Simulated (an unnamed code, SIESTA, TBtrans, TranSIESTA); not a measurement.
## two K(110) faces with their outer planes 4.4 Å apart: electron transport

Which level of theory is enough for the transmission of two K(110) faces with their outer planes 4.4 Å apart? The current runs along the third cell vector; the first and last atoms are layers of the leads.

Calculated with SIESTA 5.4.2, TranSIESTA 5.4.2, TBtrans 5.4.2 and the unnamed code; PBE, numerical atomic orbitals (DZP), PseudoDojo norm-conserving files converted to PSML; other levels are named step by step, in the first sound run; inputs show where later runs differ.

**1. The structure**

The cell holds 8 atoms: 8 K. Its edges and angles: a = 5.280 Å, b = 4.573 Å, c = 30.535 Å, α = 90.0°, β = 90.0°, γ = 54.7°. Regions: left electrode layer, 2 atoms (2 K); scattering region, 4 atoms (4 K); right electrode layer, 2 atoms (2 K). The structure's axis is c.

Coordinates:

```cif
data_structure
_symmetry_space_group_name_H-M 'P 1'
_symmetry_Int_Tables_number 1
_cell_length_a 5.2800
_cell_length_b 4.5726
_cell_length_c 30.5347
_cell_angle_alpha 90.000
_cell_angle_beta 90.000
_cell_angle_gamma 54.736
_cell_volume 601.93
loop_
_atom_site_label
_atom_site_type_symbol
_atom_site_fract_x
_atom_site_fract_y
_atom_site_fract_z
_atom_site_occupancy
K1 K 0.00000 0.00000 0.06114 1
K2 K 0.50000 0.00000 0.18341 1
K3 K 0.00000 0.00000 0.30568 1
K4 K 0.50000 0.00000 0.42795 1
K5 K 0.00000 0.00000 0.57205 1
K6 K 0.50000 0.00000 0.69432 1
K7 K 0.00000 0.00000 0.81659 1
K8 K 0.50000 0.00000 0.93886 1
```

**2. Bulk run of the lead**

First the electrode alone: a periodic run of one principal layer, saved for the self-energies. Its Fermi level is the reference for all that follows.

The input, ELEC.fdf:

```
SystemLabel ELEC
NumberOfAtoms 2
NumberOfSpecies 1
%block ChemicalSpeciesLabel
  1 19 K
%endblock ChemicalSpeciesLabel
LatticeConstant 1.0 Ang
%block LatticeVectors
  5.280000 0.000000 0.000000
  2.640000 3.733524 0.000000
  0.000000 0.000000 7.467048
%endblock LatticeVectors
AtomicCoordinatesFormat Ang
%block AtomicCoordinatesAndAtomicSpecies
  0.000000 0.000000 1.866762 1
  2.640000 0.000000 5.600286 1
%endblock AtomicCoordinatesAndAtomicSpecies
XC.Functional GGA
XC.Authors PBE
PAO.BasisSize DZP
PAO.EnergyShift 0.01 Ry
PAO.SplitNorm 0.15
Mesh.Cutoff 300 Ry
ElectronicTemperature 300 K
Spin non-polarized
MaxSCFIterations 200
SCF.MustConverge true
SCF.DM.Tolerance 0.0001
SCF.H.Tolerance 0.001 eV
SCF.Mixer.Method Pulay
SCF.Mixer.Weight 0.05
SCF.Mixer.History 10
WriteMullikenPop 1
%block kgrid.MonkhorstPack
  6 0 0 0.0
  0 6 0 0.0
  0 0 14 0.0
%endblock kgrid.MonkhorstPack
Diag.ParallelOverK true
TS.HS.Save true
```

Command:

```sh
$ OMP_NUM_THREADS=1 mpirun -n 2 siesta ELEC.fdf > dzp.lead.out
```

What it wrote:

```text
[set-up: chosen lines alone; mixer, timer, moment and ruler lines and repeats of a warning are left out throughout]
                           *  WELCOME TO SIESTA  *
reinit: Reading from file ELEC.fdf
reinit: System Label: ELEC
Semicore shell(s) with  8 electrons included in the valence for K
%block PAO.Basis                 # Define Basis set
# WARNING: This information might be incomplete!
K                     4                    # Species label, number of l-shells
 n=3   0   1                         # n, l, Nzeta
   3.476
   1.000
 n=4   0   2                         # n, l, Nzeta
  10.012      7.726
   1.000      1.000
 n=3   1   1                         # n, l, Nzeta
   4.065
   1.000
 n=4   1   1                         # n, l, Nzeta
  10.012
   1.000
%endblock PAO.Basis
siesta: System type = bulk
initatomlists: Number of atoms, orbitals, and projectors:      2    18    36
redata: Spin configuration                          = none
redata: Mesh Cutoff                                 =   300.0000 Ry
redata: Max. number of SCF Iter                     =      200
Total number of electrons:    18.000000
siesta: k-grid: Number of k-points = 276
Attempting to read DM from file... Failed...
InitMesh: MESH = 50 x 48 x 90 = 216000
InitMesh: Mesh cutoff (required, used) =   300.000   352.728 Ry
[...]
iscf     Eharris(eV)        E_KS(eV)     FreeEng(eV)     dDmax    Ef(eV) dHmax(eV)
   scf:    1    -1634.865671    -1634.209122    -1634.213459  0.576737 -2.565069  1.983977
   scf:    2    -1634.231904    -1634.220556    -1634.224893  0.005180 -2.571322  1.856459
   scf:    3    -1634.358749    -1634.297238    -1634.301584  0.070825 -2.658761  0.033460
   scf:    4    -1634.292219    -1634.294991    -1634.299339  0.013573 -2.678900  0.333839
   scf:    5    -1634.299092    -1634.297261    -1634.301607  0.012261 -2.665897  0.000649
mix: Pulay -- inversion failed, > SVD [rank/size] 2 / 4
   scf:    6    -1634.297261    -1634.297261    -1634.301607  0.000024 -2.665876  0.000014
SCF Convergence by DM+H criterion
max |DM_out - DM_in|         :     0.0000235479
max |H_out - H_in|      (eV) :     0.0000139588
SCF cycle converged after 6 iterations
[...]
siesta: E_KS(eV) =            -1634.2973
[...]
Max    0.000000    constrained
[...]
siesta: Final energy (eV):
siesta:  Band Struct. =    -367.340551
siesta:       Kinetic =     556.400221
siesta:       Hartree =     518.160290
siesta:         Edftu =       0.000000
siesta:       Eso     =       0.000000
siesta:    Ext. field =       0.000000
siesta:         Exch. =    -321.584234
siesta:         Corr. =     -23.847052
siesta:     Bulk bias =       0.000000
siesta:   Exch.-corr. =    -345.431286
siesta:  Ion-electron =   -1641.889689
siesta:       Ion-ion =    -721.536796
siesta:       Ekinion =       0.000000
siesta: D3 dispersion =       0.000000
siesta:         Total =   -1634.297261
siesta:         Fermi =      -2.665876
[...]
WARNING: BASIS_ENTHALPY and BASIS_HARRIS_ENTHALPY files are deprecated. They will be removed in future releases.
[...]
Mulliken Atomic Populations:
Atom #   charge [q] valence [e]  Species
     1     0.000000    9.000000  K
     2    -0.000000    9.000000  K
--------------------
 Total    -0.000000
[...]
Job completed
Job completed
```

Wall time 4.3 s (2 MPI ranks of Arm Neoverse V1, shared host); peak memory 0.42 GiB.

This step gave:

| Quantity | Value |
| --- | --- |
| free energy | -1634.3016 eV |
| Fermi energy | -2.666 eV |
| orbitals | 18 |
| largest coupling past the next principal layer | 0 eV |

SIESTA lists orbital radii in bohr. The longest on the lead's atoms, 10.01 bohr, is 5.30 Å, so two such orbitals overlap up to 10.60 Å; the nearest atoms of layers two apart are 11.51 Å apart. The projectors of the pseudopotentials let the Hamiltonian reach a little farther than the overlap.

A principal layer may touch only the next one. The stored Hamiltonian has no element past the next layer.

**3. Self-consistent junction, 0 V, case PBE, DZP**

This step: PBE, numerical atomic orbitals (DZP), PseudoDojo norm-conserving files converted to PSML; open system by non-equilibrium Green functions (TranSIESTA 5.4.2).

The scattering region is made self-consistent with the leads attached; the density comes from a contour in the complex plane, and the charge is free to flow in or out.

The input, DEV.fdf:

```
SystemLabel DEV
NumberOfAtoms 8
NumberOfSpecies 1
%block ChemicalSpeciesLabel
  1 19 K
%endblock ChemicalSpeciesLabel
LatticeConstant 1.0 Ang
%block LatticeVectors
  5.280000 0.000000 0.000000
  2.640000 3.733524 0.000000
  0.000000 0.000000 30.534667
%endblock LatticeVectors
AtomicCoordinatesFormat Ang
%block AtomicCoordinatesAndAtomicSpecies
  0.000000 0.000000 1.866762 1
  2.640000 0.000000 5.600286 1
  0.000000 0.000000 9.333810 1
  2.640000 0.000000 13.067333 1
  0.000000 0.000000 17.467333 1
  2.640000 0.000000 21.200857 1
  0.000000 0.000000 24.934381 1
  2.640000 0.000000 28.667905 1
%endblock AtomicCoordinatesAndAtomicSpecies
XC.Functional GGA
XC.Authors PBE
PAO.BasisSize DZP
PAO.EnergyShift 0.01 Ry
PAO.SplitNorm 0.15
Mesh.Cutoff 300 Ry
ElectronicTemperature 300 K
Spin non-polarized
MaxSCFIterations 200
SCF.MustConverge true
SCF.DM.Tolerance 0.002
SCF.H.Tolerance 0.03 eV
TS.SCF.DM.Tolerance 0.0001
TS.SCF.H.Tolerance 2.205e-04 Ry
SCF.Mixer.Method Pulay
SCF.Mixer.Weight 0.05
SCF.Mixer.History 10
WriteMullikenPop 1
%block kgrid.MonkhorstPack
  6 0 0 0.0
  0 6 0 0.0
  0 0 2 0.0
%endblock kgrid.MonkhorstPack
%block TS.Elecs
  Left
  Right
%endblock TS.Elecs
%block TS.Elec.Left
  HS ELEC.TSHS
  chemical-potential Left
  semi-inf-direction -A3
  electrode-position 1
  bulk true
  Eta 0.0001 eV
  Out-of-core true
  tbt.Out-of-core false
%endblock TS.Elec.Left
%block TS.Elec.Right
  HS ELEC.TSHS
  chemical-potential Right
  semi-inf-direction +A3
  electrode-position end -1
  bulk true
  Eta 0.0001 eV
  Out-of-core true
  tbt.Out-of-core false
%endblock TS.Elec.Right
%block TS.ChemPots
  Left
  Right
%endblock TS.ChemPots
%block TS.ChemPot.Left
  mu V/2
  contour.eq
    begin
      C-Left
      T-Left
    end
%endblock TS.ChemPot.Left
%block TS.Contour.C-Left
  part circle
  from -60.0 eV + V/2 to -10 kT + V/2
  points 40
  method g-legendre
%endblock TS.Contour.C-Left
%block TS.Contour.T-Left
  part tail
  from prev to inf
  points 10
  method g-fermi
%endblock TS.Contour.T-Left
%block TS.ChemPot.Right
  mu -V/2
  contour.eq
    begin
      C-Right
      T-Right
    end
%endblock TS.ChemPot.Right
%block TS.Contour.C-Right
  part circle
  from -60.0 eV - V/2 to -10 kT - V/2
  points 40
  method g-legendre
%endblock TS.Contour.C-Right
%block TS.Contour.T-Right
  part tail
  from prev to inf
  points 10
  method g-fermi
%endblock TS.Contour.T-Right
TS.Elecs.Neglect.Principal true
TS.Contours.Eq.Pole 2.5 eV
%block TS.Contours.nEq
  neq
%endblock TS.Contours.nEq
%block TS.Contour.nEq.neq
  part line
  from -|V|/2 - 5 kT to |V|/2 + 5 kT
  delta 0.02 eV
  method mid-rule
%endblock TS.Contour.nEq.neq
Diag.ParallelOverK true
SaveElectrostaticPotential true
DM.UseSaveDM true
SolutionMethod transiesta
TS.Voltage 0 eV
TS.SCF.dQ.Converge false
TS.Contours.nEq.Eta 0.005 eV
```

Command:

```sh
$ OMP_NUM_THREADS=1 mpirun -n 2 siesta DEV.fdf > dzp.scf0.out
```

What it wrote:

```text
[set-up: chosen lines alone; mixer, timer, moment and ruler lines and repeats of a warning are left out throughout]
                           *  WELCOME TO SIESTA  *
reinit: Reading from file DEV.fdf
reinit: System Label: DEV
Semicore shell(s) with  8 electrons included in the valence for K
# WARNING: This information might be incomplete!
siesta: System type = bulk
initatomlists: Number of atoms, orbitals, and projectors:      8    72   144
redata: Spin configuration                          = none
redata: Mesh Cutoff                                 =   300.0000 Ry
redata: Max. number of SCF Iter                     =      200
Total number of electrons:    72.000000
siesta: k-grid: Number of k-points = 46
Electrode: Left has very few k-points in the semi-infinite direction, at least 20 is recommended.
ts: Voltage                                         =    0.0000 Volts
ts: Electronic temperature                          =  300.000000 K
ts: Solution method                                 =    BTD
ts:           >> Electrodes <<
ts: >> Left
ts:   Semi-infinite direction for electrode         = negative wrt. E3
ts:   Chemical shift                                =    0.000000 eV
ts:   Electronic temperature                        =  300.000000 K
ts:   Bulk H, S in electrode region                 =    T
ts: >> Right
ts:   Semi-infinite direction for electrode         = positive wrt. E3
ts:   Chemical shift                                =    0.000000 eV
ts:   Electronic temperature                        =  300.000000 K
ts:   Bulk H, S in electrode region                 =    T
ts:            >> Residual contour <<
ts:    Number of poles                              =   16
ts:          >> Equilibrium contour <<
 Left principal cell is perfect!
 Right principal cell is perfect!
Attempting to read DM, EDM from TSDE file... Failed...
Attempting to read DM from file... Failed...
transiesta: Initialization run using siesta
InitMesh: MESH = 50 x 48 x 324 = 777600
InitMesh: Mesh cutoff (required, used) =   300.000   311.176 Ry
[...]
iscf     Eharris(eV)        E_KS(eV)     FreeEng(eV)     dDmax    Ef(eV) dHmax(eV)
   scf:    1    -6539.473243    -6536.715216    -6536.731881  0.582407 -2.545181  5.308182
   scf:    2    -6535.718100    -6536.562184    -6536.580672  0.041858 -2.635871  5.153083
   scf:    3    -6536.696446    -6536.851764    -6536.869046  0.031055 -2.577016  3.418059
   scf:    4    -6537.341147    -6537.118897    -6537.136078  0.050791 -2.720505  1.702374
   scf:    5    -6537.132213    -6537.140211    -6537.157694  0.021564 -2.834213  1.089129
   scf:    6    -6537.161263    -6537.157408    -6537.175085  0.008236 -2.823411  0.121212
   scf:    7    -6537.155894    -6537.156787    -6537.174432  0.001240 -2.829068  0.284751
   scf:    8    -6537.157742    -6537.157512    -6537.175206  0.001526 -2.829017  0.095224
   scf:    9    -6537.157000    -6537.157405    -6537.175136  0.001232 -2.827816  0.073984
   scf:   10    -6537.154967    -6537.156917    -6537.174568  0.002350 -2.830821  0.261838
   scf:   11    -6537.157808    -6537.157553    -6537.175255  0.001141 -2.832553  0.065018
   scf:   12    -6537.157640    -6537.157619    -6537.175324  0.000510 -2.831680  0.031761
   scf:   13    -6537.157620    -6537.157619    -6537.175324  0.000013 -2.831702  0.030234
   scf:   14    -6537.157599    -6537.157615    -6537.175332  0.000200 -2.832253  0.006650
SCF Convergence by DM+H criterion
max |DM_out - DM_in|         :     0.0002001278
max |H_out - H_in|      (eV) :     0.0066502854
SCF cycle converged after 14 iterations
[...]
*  WELCOME TO TRANSIESTA  *
[...]
transiesta: Charge distribution, target =     72.00000
Total charge                  [Q]  :     72.00000
Device                        [D]  :     35.78697
Left                          [E1] :    17.80126
Left                 / device [C1] :     0.20591
Right                         [E2] :    17.80126
Right                / device [C2] :     0.20591
Other                         [O]  :      0.19870
Excess charge                [dQ]  :  2.98428E-13
ts-q:         D        E1        C1        E2        C2         dQ
ts-q:    35.795    17.801     0.212    17.801     0.212  0.209E-01
[...]
iscf     Eharris(eV)        E_KS(eV)     FreeEng(eV)     dDmax    Ef(eV) dHmax(eV)
ts-scf:    1    -8104.622891    -8104.512364    -8104.512364  0.004215 -2.832253  0.108356
ts-q:    35.799    17.801     0.208    17.801     0.208  0.174E-01
ts-scf:    2    -8104.420360    -8104.467068    -8104.467068  0.002313 -2.832253  0.126591
ts-q:    35.789    17.801     0.207    17.801     0.207  0.378E-02
ts-scf:    3    -8104.365293    -8104.417559    -8104.417559  0.001993 -2.832253  0.013987
ts-q:    35.790    17.801     0.206    17.801     0.206  0.290E-02
ts-scf:    4    -8104.401503    -8104.409616    -8104.409616  0.000204 -2.832253  0.007077
ts-q:    35.790    17.801     0.206    17.801     0.206  0.238E-02
ts-scf:    5    -8104.398714    -8104.404215    -8104.404215  0.000208 -2.832253  0.009831
ts-q:    35.790    17.801     0.205    17.801     0.205  0.188E-02
ts-scf:    6    -8104.394308    -8104.399310    -8104.399310  0.000175 -2.832253  0.000957
ts-q:    35.790    17.801     0.205    17.801     0.205  0.119E-02
ts-scf:    7    -8104.395934    -8104.397686    -8104.397686  0.000150 -2.832253  0.003141
ts-q:    35.790    17.801     0.205    17.801     0.205  0.170E-02
ts-scf:    8    -8104.403464    -8104.400528    -8104.400528  0.000093 -2.832253  0.000570
SCF Convergence by DM+H criterion
max |DM_out - DM_in|         :     0.0000930306
max |H_out - H_in|      (eV) :     0.0005697817
     Q(TS) - Q(dev)          :     0.0016999729
SCF cycle converged after 8 iterations
[...]
siesta: E_KS(eV) =            -6537.1537
[...]
Max    0.124278    constrained
[...]
Max    0.124278    constrained
[...]
transiesta: Charge distribution, target =     72.00000
Total charge                  [Q]  :     72.00170
Device                        [D]  :     35.78998
Left                          [E1] :    17.80126
Left                 / device [C1] :     0.20525
Right                         [E2] :    17.80126
Right                / device [C2] :     0.20525
Other                         [O]  :      0.19870
Excess charge                [dQ]  :  1.69997E-03
[...]
siesta: Final energy (eV):
siesta:  Band Struct. =   -1482.680303
siesta:       Kinetic =    2225.410601
siesta:       Hartree =    2103.210685
siesta:         Edftu =       0.000000
siesta:       Eso     =       0.000000
siesta:    Ext. field =       0.000000
siesta:         Exch. =   -1286.191549
siesta:         Corr. =     -95.353932
siesta:     Bulk bias =       0.000000
siesta:   Exch.-corr. =   -1381.545481
siesta:  Ion-electron =   -6642.065647
siesta:       Ion-ion =   -2842.163826
siesta:       Ekinion =       0.000000
siesta: D3 dispersion =       0.000000
siesta:         Total =   -6537.153667
ts:         E-dN  =       0.000000
ts:     Band Stru =    -741.636587
ts:       Kinetic =    1112.771703
ts:      Ion-elec =   -7096.673609
ts:         Total =   -8104.400528
siesta:         Fermi =      -2.832253
siesta: Atomic forces (eV/Ang):
siesta:      1   -0.000000    0.000000    0.001408
siesta:      2    0.000000   -0.000000   -0.000553
siesta:      3   -0.000000    0.000000   -0.002316
siesta:      4   -0.000000    0.000000    0.124278
siesta:      5    0.000000    0.000000   -0.124276
siesta:      6   -0.000000    0.000000    0.002318
siesta:      7    0.000000   -0.000000    0.000550
siesta:      8   -0.000000    0.000000   -0.001408
siesta: ----------------------------------------
siesta:    Tot   -0.000000    0.000000   -0.000000
[...]
WARNING: BASIS_ENTHALPY and BASIS_HARRIS_ENTHALPY files are deprecated. They will be removed in future releases.
[...]
Mulliken Atomic Populations:
Atom #   charge [q] valence [e]  Species
     1    -0.000321    9.000321  K
     2    -0.002913    9.002913  K
     3     0.005125    8.994875  K
     4    -0.002743    9.002743  K
     5    -0.002740    9.002740  K
     6     0.005125    8.994875  K
     7    -0.002914    9.002914  K
     8    -0.000321    9.000321  K
--------------------
 Total    -0.001700
[...]
Job completed
Job completed
```

It took 29 s on 2 MPI ranks; peak memory 0.59 GiB.

Numbers from this step:

| Item | Value |
| --- | --- |
| orbitals | 72 |
| excess charge of the open region | 0.0017 e |

The open region is not held to a fixed charge; it ends 0.0017 electron over neutrality, which is small.

(Part 1 of 4 ends here.)

[Logs are printed without paths, hosts, clocks, repeated set-up lines and the standing remarks that a program may print on its own settings, such as how far it seeks lower states.]

[Hosts, paths, dates, database ids (printed as entryN), source tags and the programs' standing remarks are cut or masked in the printed files.]

[The hand estimate by Mott's formula is printed only where it lies within 25 % of the full integral.]
